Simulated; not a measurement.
## SnS2/MgBr2: band offsets and transmission through a thin layer

Is the second crystal in SnS2/MgBr2 a barrier for electrons, for holes, or both? The lead is SnS2 1T layers and the layer set into it MgBr2 1T layers, on a common net of side 3.68 Å (+0.0 % and -3.9 % against typed lattice constants near PBE's). Layer spacings come from each crystal relaxed along the normal on that net, and the joins take the mean spacing. The first steps treat the bulk crystals alone.

Main program and level: unnamed code; PBE+D3(BJ) DFT, plane waves, PAW files, in the first sound run; inputs show where later runs differ.

### Step 1. The structure

Symmetry: P-3m1, No. 164, trigonal system. The conventional cell has a = 3.680 Å, b = 3.680 Å, c = 5.900 Å, α = 90.00°, β = 90.00°, γ = 120.00°. Nearest to S lie 3 Sn at 2.59 Å. Sn has 6 S at 2.59 Å nearest. Farther neighbours and most contacts between anions are not listed.

### Step 2. Relaxing along the normal, strain 0, crystal SnS2 1T layers

The crystal is held to the common net and relaxed along the normal.

input.yaml reads:

```yaml
crystal:
  lattice:
    - [3.68, 0.0, 0.0]
    - [-1.84, 3.1869734859, 0.0]
    - [0.0, 0.0, 5.9]
  atoms:
    - { symbol: S, position: [0.3333333333, 0.6666666667, 0.0] }
    - { symbol: Sn, position: [0.0, 0.0, 0.2508474576] }
    - { symbol: S, position: [0.6666666667, 0.3333333333, 0.5016949153] }
kpoints:
  mp_grid: { grid: [8, 8, 4] }
scf:
  occupations: { method: fixed }
  max_iter: 120
hamiltonian:
  xc: pbe
  dispersion: d3bj
output: {}
relax:
  f_tol: 0.01
  max_steps: 40
  cell: { fix: [a, b, angles] }
```

Launch:

```bash
dft run input.yaml --threads 4 --pin off --max-ram 10240MiB --backend cpu --events-out ev --progress --plain --runs-dir out
```

Numbers of over 12 decimals in the logs are rounded to 6 here.

Output:

```text
Engine: dft, x86_64-unknown-linux-gnu
Pseudopotentials: kind: paw
Pseudopotential: S, paw, valence charge 6, recommended cutoff 420 eV (normal), S.paw
Pseudopotential: Sn, paw, valence charge 14, recommended cutoff 420 eV (normal), Sn.paw
Functional definition: PBE
  parameter kappa = 0.804
  parameter beta = 0.066725
  exchange = pbe_x(kappa = kappa, mu = beta*pi^2/3)
  correlation = pbe_c(beta = beta)
Crystal: 3 atoms, lattice volume = 69.196 Å³
Basis set: ecut = 420 eV, 1387 PW (Γ), exchange–correlation on 50×50×80 points (8 copies of the dense FFT grid, shifted against one another)
Bands: 17, of which v1, the nominal top of the filled ones, is band 13 counted from 1 (12 counted from 0)
Symmetry: 12 space group operations
Space group: P-3m1 (ITA 164), of the structure as read, at distance tolerance 4.1e-5 Å
k-points: 35 of 256
Non-local potential: S, projectors of the file, l = 0: 2, l = 1: 2, l = 2: 2
Non-local potential: Sn, projectors of the file, l = 0: 2, l = 1: 2, l = 2: 2, l = 3: 2
PAW form: soft (Blöchl's): semilocal exchange-correlation on the pseudo side does not see the compensation charge
PAW one-centre angular grid: S, 110 points (default); XC on 64 Gauss nodes
PAW one-centre angular grid: Sn, 590 points (default); XC on 64 Gauss nodes
Initial density: superposition of atomic densities (neutral atoms: chi_scale 0, normalization atom), corrected by the library's trained network
Initial wavefunctions: pseudopotential atomic-orbital guess
Functional: x = pbe(κ = 0.804, μ = 0.219515), c = pbe(β = 0.066725)
SCF iter   1: F=—  HF=-7830.396985 eV  |F-HF|=—  |Δ(HF+E_count)|=         —  Δρ=1.11e-3  dr2=4.86e-4  ethr=1.77e-3  ⟨swp⟩=5.0  Hψ=2793  notcnv=0  defer=66
preconditioner: auto → Resta (q_TF=auto, 2.318 Å⁻¹)  ε∞=3.0  [insulator: Δε(μ)=1.378 eV  Ē_g=15.987 eV  n_scr=22 (ndim 8)  ℏωp=22.8 eV  f_vac=0.024  ε∞_Penn≈3.0]
SCF iter   2: F=—  HF=-7830.396448 eV  |F-HF|=—  |Δ(HF+E_count)|=   5.37e-4  Δρ=5.99e-4  dr2=2.22e-4  ethr=1.87e-6  ⟨swp⟩=2.0  Hψ=1400  notcnv=0  defer=70
SCF iter   3: F=—  HF=-7830.396635 eV  |F-HF|=—  |Δ(HF+E_count)|=   1.87e-4  Δρ=3.75e-4  dr2=7.86e-5  ethr=8.54e-7  ⟨swp⟩=2.0  Hψ=1120  notcnv=0  defer=70
SCF iter   4: F=—  HF=-7830.396667 eV  |F-HF|=—  |Δ(HF+E_count)|=   3.20e-5  Δρ=1.54e-4  dr2=1.37e-5  ethr=3.02e-7  ⟨swp⟩=2.2  Hψ=812  notcnv=0  defer=66
SCF iter   5: F=—  HF=-7830.396662 eV  |F-HF|=—  |Δ(HF+E_count)|=   5.00e-6  Δρ=2.43e-5  dr2=8.13e-7  ethr=5.28e-8  ⟨swp⟩=2.0  Hψ=1050  notcnv=0  defer=70
SCF iter   6: F=—  HF=-7830.396662 eV  |F-HF|=—  |Δ(HF+E_count)|=   7.58e-8  Δρ=1.74e-5  dr2=2.03e-7  ethr=3.13e-9  ⟨swp⟩=2.1  Hψ=720  notcnv=0  defer=70
SCF iter   7: F=-7830.396662 eV  HF=-7830.396662 eV  |F-HF|=2.16e-8  |Δ(HF+E_count)|=   6.77e-8  Δρ=5.78e-6  dr2=2.36e-8  ethr=3.85e-10  ⟨swp⟩=4.5  Hψ=1967  notcnv=0
SCF 1 converged in 7 iterations: F = -7830.396662 eV  dr2 = 2.36e-8
  greatest PAW one-centre occupation: 0.993 electrons in one spin orbital (limit 2), on the Sn atom at site 1 (counted from 0), in its partial waves of l = 2
relax step   1: F+E_penalty+E_count = -7830.39666153 eV  Δ(F+E_penalty+E_count) = +0.000e0 eV  max|allowed force component| = 2.913e-2 eV/Å  Δτ_max = 0.0000 Å  P = -0.692 GPa  Ω = 69.196 Å³  fix = [a, b, alpha, beta, gamma]  reactions: a -0.706, b -0.706 GPa  (7 SCF iters, dr2 threshold 1.00e-7 eV, accepted)
Crystal: 3 atoms, lattice volume = 68.386 Å³
Basis set: ecut = 420 eV, 1363 PW (Γ), exchange–correlation on 50×50×80 points (8 copies of the dense FFT grid, shifted against one another)
Initial density: handed on by an earlier stage of this run
Initial wavefunctions: those handed on with the density
iter 1 solved again at ethr=1.07e-6 eV; its pass at ethr=3.10e-3 eV (dr2=2.77e-4 eV) is discarded
SCF iter   1: F=—  HF=-7830.398554 eV  |F-HF|=—  |Δ(HF+E_count)|=         —  Δρ=7.28e-4  dr2=2.71e-4  ethr=1.07e-6  ⟨swp⟩=2.1  Hψ=3459  notcnv=0  defer=35
automatic band count: iteration 1 solves 16 bands in place of 17: the levels show a gap, and the empty bands left out lie too high to hold charge; the band table lists the bands solved (type scf.n_extra_bands for more)
preconditioner: auto → Resta (q_TF=auto, 2.322 Å⁻¹)  ε∞=3.2  [insulator: Δε(μ)=1.326 eV  Ē_g=15.526 eV  n_scr=22 (ndim 8)  ℏωp=22.9 eV  f_vac=0.020  ε∞_Penn≈3.2]
SCF iter   2: F=—  HF=-7830.398594 eV  |F-HF|=—  |Δ(HF+E_count)|=   4.05e-5  Δρ=3.78e-4  dr2=6.96e-5  ethr=1.04e-6  ⟨swp⟩=2.0  Hψ=813  notcnv=0  defer=35
SCF iter   3: F=—  HF=-7830.398604 eV  |F-HF|=—  |Δ(HF+E_count)|=   1.01e-5  Δρ=5.49e-5  dr2=2.21e-6  ethr=2.68e-7  ⟨swp⟩=2.5  Hψ=895  notcnv=0  defer=35
SCF iter   4: F=—  HF=-7830.398607 eV  |F-HF|=—  |Δ(HF+E_count)|=   2.64e-6  Δρ=1.58e-5  dr2=3.01e-7  ethr=1.15e-9  ⟨swp⟩=5.5  Hψ=2269  notcnv=0
SCF iter   5: F=-7830.398607 eV  HF=-7830.398607 eV  |F-HF|=4.03e-8  |Δ(HF+E_count)|=   2.11e-7  Δρ=5.37e-6  dr2=2.68e-8  ethr=1.15e-9  ⟨swp⟩=5.0  Hψ=2023  notcnv=0
SCF 2 converged in 5 iterations: F = -7830.398607 eV  dr2 = 2.68e-8
relax step   2: F+E_penalty+E_count = -7830.39860715 eV  Δ(F+E_penalty+E_count) = -1.946e-3 eV  max|allowed force component| = 2.620e-2 eV/Å  Δτ_max = 0.0107 Å  P = -0.298 GPa  Ω = 68.386 Å³  energy of the carried Pulay correction = +2.074e-4 eV  fix = [a, b, alpha, beta, gamma]  reactions: a -0.432, b -0.432 GPa  (5 SCF iters, dr2 threshold 3.00e-7 eV, accepted)
Crystal: 3 atoms, lattice volume = 67.752 Å³
Basis set: ecut = 420 eV, 1339 PW (Γ), exchange–correlation on 50×50×80 points (8 copies of the dense FFT grid, shifted against one another)
iter 1 solved again at ethr=8.48e-7 eV; its pass at ethr=3.10e-3 eV (dr2=2.20e-4 eV) is discarded
SCF iter   1: F=—  HF=-7830.399030 eV  |F-HF|=—  |Δ(HF+E_count)|=         —  Δρ=7.22e-4  dr2=2.10e-4  ethr=8.48e-7  ⟨swp⟩=2.1  Hψ=3461  notcnv=0  defer=35
automatic band count: iteration 1 solves 16 bands in place of 17: the levels show a gap, and the empty bands left out lie too high to hold charge; the band table lists the bands solved (type scf.n_extra_bands for more)
preconditioner: auto → Resta (q_TF=auto, 2.326 Å⁻¹)  ε∞=3.2  [insulator: Δε(μ)=1.269 eV  Ē_g=15.522 eV  n_scr=22 (ndim 8)  ℏωp=23.0 eV  f_vac=0.017  ε∞_Penn≈3.2]
SCF iter   2: F=—  HF=-7830.399011 eV  |F-HF|=—  |Δ(HF+E_count)|=   1.92e-5  Δρ=3.91e-4  dr2=5.73e-5  ethr=8.07e-7  ⟨swp⟩=2.0  Hψ=746  notcnv=0  defer=23
SCF iter   3: F=—  HF=-7830.399045 eV  |F-HF|=—  |Δ(HF+E_count)|=   3.45e-5  Δρ=5.21e-5  dr2=2.99e-6  ethr=2.20e-7  ⟨swp⟩=2.7  Hψ=960  notcnv=0  defer=22
SCF iter   4: F=—  HF=-7830.399046 eV  |F-HF|=—  |Δ(HF+E_count)|=   8.43e-7  Δρ=1.89e-5  dr2=3.07e-7  ethr=1.15e-8  ⟨swp⟩=2.1  Hψ=776  notcnv=0  defer=2
SCF iter   5: F=-7830.399047 eV  HF=-7830.399047 eV  |F-HF|=2.86e-8  |Δ(HF+E_count)|=   5.33e-7  Δρ=4.31e-6  dr2=1.57e-8  ethr=1.65e-10  ⟨swp⟩=5.2  Hψ=2141  notcnv=0
SCF 3 converged in 5 iterations: F = -7830.399047 eV  dr2 = 1.57e-8
relax step   3: F+E_penalty+E_count = -7830.39904667 eV  Δ(F+E_penalty+E_count) = -4.395e-4 eV  max|allowed force component| = 1.788e-2 eV/Å  Δτ_max = 0.0165 Å  P = -0.301 GPa  Ω = 67.752 Å³  energy of the carried Pulay correction = +3.713e-4 eV  fix = [a, b, alpha, beta, gamma]  reactions: a -0.433, b -0.433 GPa  (5 SCF iters, dr2 threshold 4.29e-8 eV, accepted)
[...]
relax step   4: F+E_penalty+E_count = -7830.39906914 eV  Δ(F+E_penalty+E_count) = -2.246e-5 eV  max|allowed force component| = 1.840e-4 eV/Å  Δτ_max = 0.0051 Å  P = -0.280 GPa  Ω = 67.927 Å³  energy of the carried Pulay correction = +3.260e-4 eV  fix = [a, b, alpha, beta, gamma]  reactions: a -0.419, b -0.419 GPa  (5 SCF iters, dr2 threshold 2.00e-8 eV, accepted)
Initial wavefunctions: pseudopotential atomic-orbital guess (no wavefunctions were taken with the density)
iter 1 solved again at ethr=3.02e-7 eV; its pass at ethr=3.10e-3 eV (dr2=7.85e-5 eV) is discarded
SCF iter   1: F=—  HF=-7830.398745 eV  |F-HF|=—  |Δ(HF+E_count)|=         —  Δρ=1.85e-5  dr2=3.21e-8  ethr=3.02e-7  ⟨swp⟩=3.4  Hψ=4474  notcnv=0  defer=70
eigensolver tolerance schedule: the retry pair's looser diagonalisation over-reported the residual by 2442.14 of it (diagonalisation noise at 0.31 of the residual, at the tolerance the schedule requests for it); recorded, not acted on — ethr = c·dr2/N_el stays at c = 1.0e-1
preconditioner: auto → Resta (q_TF=auto, 2.325 Å⁻¹)  ε∞=3.1  [insulator: Δε(μ)=1.287 eV  Ē_g=16.020 eV  n_scr=22 (ndim 8)  ℏωp=23.0 eV  f_vac=0.019  ε∞_Penn≈3.1]
SCF iter   2: F=—  HF=-7830.398788 eV  |F-HF|=—  |Δ(HF+E_count)|=   4.30e-5  Δρ=9.62e-6  dr2=8.87e-9  ethr=1.24e-10  ⟨swp⟩=2.5  Hψ=1113  notcnv=0  defer=65
SCF iter   3: F=—  HF=-7830.398788 eV  |F-HF|=—  |Δ(HF+E_count)|=   4.32e-8  Δρ=1.19e-6  dr2=5.37e-10  ethr=3.41e-11  ⟨swp⟩=2.0  Hψ=1050  notcnv=0  defer=65
SCF iter   4: F=—  HF=-7830.398788 eV  |F-HF|=—  |Δ(HF+E_count)|=  2.60e-10  Δρ=2.57e-7  dr2=3.33e-11  ethr=2.07e-12  ⟨swp⟩=2.0  Hψ=1050  notcnv=0  defer=65
SCF iter   5: F=-7830.398788 eV  HF=-7830.398788 eV  |F-HF|=3.64e-12  |Δ(HF+E_count)|=  6.18e-11  Δρ=8.19e-8  dr2=8.55e-12  ethr=1.00e-12  ⟨swp⟩=6.2  Hψ=2607  notcnv=0
SCF 5 converged in 5 iterations: F = -7830.398788 eV  dr2 = 8.55e-12
relax step   5: F+E_penalty+E_count = -7830.39878826 eV  Δ(F+E_penalty+E_count) = +2.809e-4 eV  max|allowed force component| = 3.220e-4 eV/Å  Δτ_max = 0.0000 Å  P = -0.281 GPa  Ω = 67.927 Å³  fix = [a, b, alpha, beta, gamma]  reactions: a -0.418, b -0.418 GPa  stress off target by 4.72e-3 GPa on what of the cell is left free  SCF on the basis re-selected at this cell (its energy is not comparable with the rows above)  (5 SCF iters)
basis re-selected at this cell: Δ(F+E_penalty+E_count) = +2.809e-4 eV, ΔP = -0.000 GPa vs the last step (what re-selecting the basis moved, of the pressure what is left beyond the Pulay correction that the steps carried, after the strain that the cell walked since its last selection, with what the two solves' SCF thresholds leave and, on support functions, any second-order correction that the steps lacked; it is no m [...]
SCF converged after 5 iterations
Free energy (F): -7830.398788 eV
Harris-Foulkes:  -7830.398788 eV  (|F-HF|=3.64e-12)
Internal energy: -7830.398788 eV  (E = F + TS)
E sigma→0 (E₀):  -7830.398788 eV
Fermi energy:    6.668252 eV
--- Per-component energies (eV) ---
  E_band       = -117.973845
  E_kinetic    = 400.402078
  E_local      = -1539.832217  (includes V_loc(G=0)·N_el)
  E_nonlocal   = 26.998940
  E_hartree    = 819.007391
  E_xc         = -574.705158
  E_vxc        = -268.746737  (∫ρ·V_xc dr)
  E_paw        = -5343.149122  (= ΣΔE_a)
  E_vpaw       = -374.810780  (= ΣTr[D̂ρ^β])
  E_aug_tail   = 0.000003  (compensation charges beyond the density's cutoff)
  E_ewald      = -1618.139349
  E_disp       = -0.981352  (pairwise vdW)
  E_smearing   = -0.000000  (= −TS)
  E_closure    = 0.000000  (closes the sum)
  Σ components = -7830.398788   (vs F -7830.398788, Δ=0.00e0)
--- Forces (eV/Å), atoms counted from 1 ---
  atom   1  S      0.00000000    -0.00000000    -0.00032201
  atom   2  Sn    -0.00000000    -0.00000000     0.00000000
  atom   3  S     -0.00000000     0.00000000     0.00032201
  max |Σ_I F_I| component: 4.63e-17 eV/Å
--- Stress (GPa, compression-positive) ---
       -0.418417       0.000000      -0.000000
       -0.000000      -0.418417       0.000000
       -0.000000       0.000000      -0.004722
  P = ⅓ Tr σ = -0.2805 GPa (-2.805 kbar)
--- Relaxed structure (4 steps of the walk, 4 accepted, 1 SCFs on fresh bases) ---
  F+E_penalty+E_count = -7830.39878826 eV   max|allowed force component| = 3.220e-4 eV/Å   (the final SCF, on the basis selected at the relaxed cell)
  cell:  # Å, volume = 67.9273 Å³
    - [3.680000, 0, 0]
    - [-1.840000, 3.186973, 0]
    - [0, 0, 5.791856]
  atoms:
    - { symbol: S, position: [0.333333, 0.666667, -0.00373582] }
    - { symbol: Sn, position: [0, 0, 0.250847] }
    - { symbol: S, position: [0.666667, 0.333333, 0.505431] }
```

Elapsed: 1.4 s, on 4 threads of AMD EPYC 9R45, shared host; peak memory 0.46 GiB; 4.5 s of CPU time.

Relaxation path:

```csv
step,energy less that of the first step (eV),largest force component (eV/Å),pressure (GPa),volume (Å³)
1,0.0000,0.0291,-0.69,69.20
2,-0.0019,0.0262,-0.30,68.39
3,-0.0024,0.0179,-0.30,67.75
4,-0.0024,0.0002,-0.28,67.93
5*,-0.0021,0.0003,-0.28,67.93
```

Relaxation steps marked * repeat the geometry before them on a plane-wave basis chosen anew for their cell, so energy and pressure can jump there.

The run keeps the 12 symmetry operations that it works with, so distortions that break them were not tested.

```csv
"conventional cell, symmetrised",before,after,change
a (Å),3.680,3.680,-0.0 %
b (Å),3.680,3.680,-0.0 %
c (Å),5.900,5.792,-1.8 %
volume (Å³/atom),23.07,22.64,-1.8 %
```

The atoms that moved most (Å, as changes of fractional coordinates times the final cell):

```csv
atom,dx,dy,dz,length
S3,0.000,0.000,0.022,0.022
S1,0.000,0.000,-0.022,0.022
```

Final coordinates:

```xyz
3
Lattice="3.6800 0.0000 0.0000 -1.8400 3.1870 0.0000 0.0000 0.0000 5.7919" Properties=species:S:1:pos:R:3 pbc="T T T"
S     0.0000    2.1246   -0.0216
Sn    0.0000    0.0000    1.4529
S     1.8400    1.0623    2.9274
```

This step gave:

| Item | Value |
| --- | --- |
| free energy | -7830.3988 eV |
| Fermi energy | 6.668 eV |
| pressure | -0.2805 GPa |

The relaxation ends with a largest force component of 3.2e-4 eV/Å.

### Step 3. The bulk crystal and its band edges, strain 0, crystal SnS2 1T layers

This step: PBE DFT, plane waves, PAW files.

The band edges of this cell are searched, off the mesh as well.

input.yaml reads:

```yaml
crystal:
  lattice:
    - [3.68, 0.0, 0.0]
    - [-1.84, 3.1869734859, 0.0]
    - [0.0, 0.0, 5.7918563005]
  atoms:
    - { symbol: S, position: [0.3333333333, 0.6666666667, -0.0037358166] }
    - { symbol: Sn, position: [0.0, 0.0, 0.2508474576] }
    - { symbol: S, position: [0.6666666667, 0.3333333333, 0.5054307318] }
kpoints:
  mp_grid: { grid: [8, 8, 4] }
  band_path: { path: [VBM, CBM], npoints: 24 }
scf:
  occupations: { method: fixed }
  max_iter: 120
hamiltonian:
  xc: pbe
output:
  eigenvalues: true
checkpoint:
  write: SnS2.run
  compress: false
  write_wavefunctions: false
```

Output:

```text
[...]
Crystal: 3 atoms, lattice volume = 67.927 Å³
Basis set: ecut = 420 eV, 1339 PW (Γ)
Bands: 17, of which v1, the nominal top of the filled ones, is band 13 counted from 1 (12 counted from 0)
Symmetry: 12 space group operations
[...]
k-points: 35 of 256
[...]
SCF iter   1: F=—  HF=-7829.417966 eV  |F-HF|=—  |Δ(HF+E_count)|=         —  Δρ=1.11e-3  dr2=5.29e-4  ethr=1.77e-3  ⟨swp⟩=5.0  Hψ=2789  notcnv=0  defer=66
[...]
SCF iter   7: F=-7829.417480 eV  HF=-7829.417480 eV  |F-HF|=1.89e-8  |Δ(HF+E_count)|=   9.59e-8  Δρ=5.47e-6  dr2=2.12e-8  ethr=3.85e-10  ⟨swp⟩=6.1  Hψ=2521  notcnv=0
SCF 1 converged in 7 iterations: F = -7829.417480 eV  dr2 = 2.12e-8
[...]
NSCF: frozen V_eff on 34 k-points
[...]
SCF converged after 7 iterations
Free energy (F): -7829.417480 eV
[...]
Internal energy: -7829.417480 eV  (E = F + TS)
E sigma→0 (E₀):  -7829.417480 eV
Fermi energy:    6.668282 eV
[...]
--- Band table (eV; the first three rows and the last of 35) ---
  k-point 0: bands = [... 9 lower, 5.8788, 6.1131, 6.1131, 6.6683, 8.2936, 10.1060, 11.9021, 11.9021]
  k-point 1: bands = [... 9 lower, 5.8125, 5.8125, 6.2100, 6.2100, 9.0439, 10.1510, 11.7426, 11.7426]
  k-point 2: bands = [... 9 lower, 5.7696, 5.7696, 6.2844, 6.2844, 9.5311, 10.1822, 11.5945, 11.5945]
  k-point 34: bands = [... 9 lower, 2.6547, 3.3571, 6.1832, 6.2942, 9.3701, 11.8561, 11.9862, 13.3297]
```

Elapsed: 1.2 s, on 4 threads; peak memory 0.41 GiB; 3.8 s of CPU time.

This step gave:

| Item | Value |
| --- | --- |
| free energy | -7829.4175 eV |
| gap on the k-mesh | 1.287 eV |
| gap on path | 1.191 eV, by band count; negative where bands overlap |
| edge places on path | 0, 0.9620 1/A along the path |

Electronic bands along the path, in eV, zero at the Fermi level (highest filled level under fixed occupations); v1 is the highest filled band, c1 the lowest empty one:

```csv
point,v4,v3,v2,v1,c1,c2,c3,c4
VBM,-1.19,-0.58,-0.51,0.01,2.04,3.78,5.04,5.36
halfway,-2.33,-1.60,-0.68,-0.31,2.26,4.72,5.88,6.30
CBM,-2.50,-2.15,-0.89,-0.71,1.20,4.54,6.15,6.42
```

The electronic bands as a text plot (rows in eV, shown from -7.0 to 5.3 only; labels by their first letter):

```
    5.1 |++++++++++++++++++++++
    4.6 |               +++++++++++++++++++++++++++++++++++++++++
    4.1 |    +++++++++++
    3.5 |++++
    3.0 |
    2.5 |        +++++++++++++++++++++
    2.0 |++++++++                     +++++++
    1.5 |                                    +++++++++++++++++
    1.0 |                                                     +++
    0.5 |
   -0.1 |*****************************
   -0.6 |********************************************************
   -1.1 |********         *******            ********************
   -1.6 |*****************       ********
   -2.1 |             ****************   ************************
   -2.6 |                    ****     ***************************
   -3.1 |                        ************
   -3.7 |                                    *******
   -4.2 |                                           **********
   -4.7 |                                                     ***
   -5.2 |
   -5.7 |**********************************
   -6.2 |                                  *********
   -6.7 |                                           *************
         V                                                      C
```

The searched edges give 1.19 eV, under the 1.29 eV of the mesh, which misses an edge.

(Part 1 of 4 ends here.)

[Logs are printed without paths, hosts, clocks, repeated set-up lines and the standing remarks that a program may print on its own settings, such as how far it seeks lower states.]

[Hosts, paths, dates, database ids (printed as entryN), source tags and the programs' standing remarks are cut or masked in the printed files.]
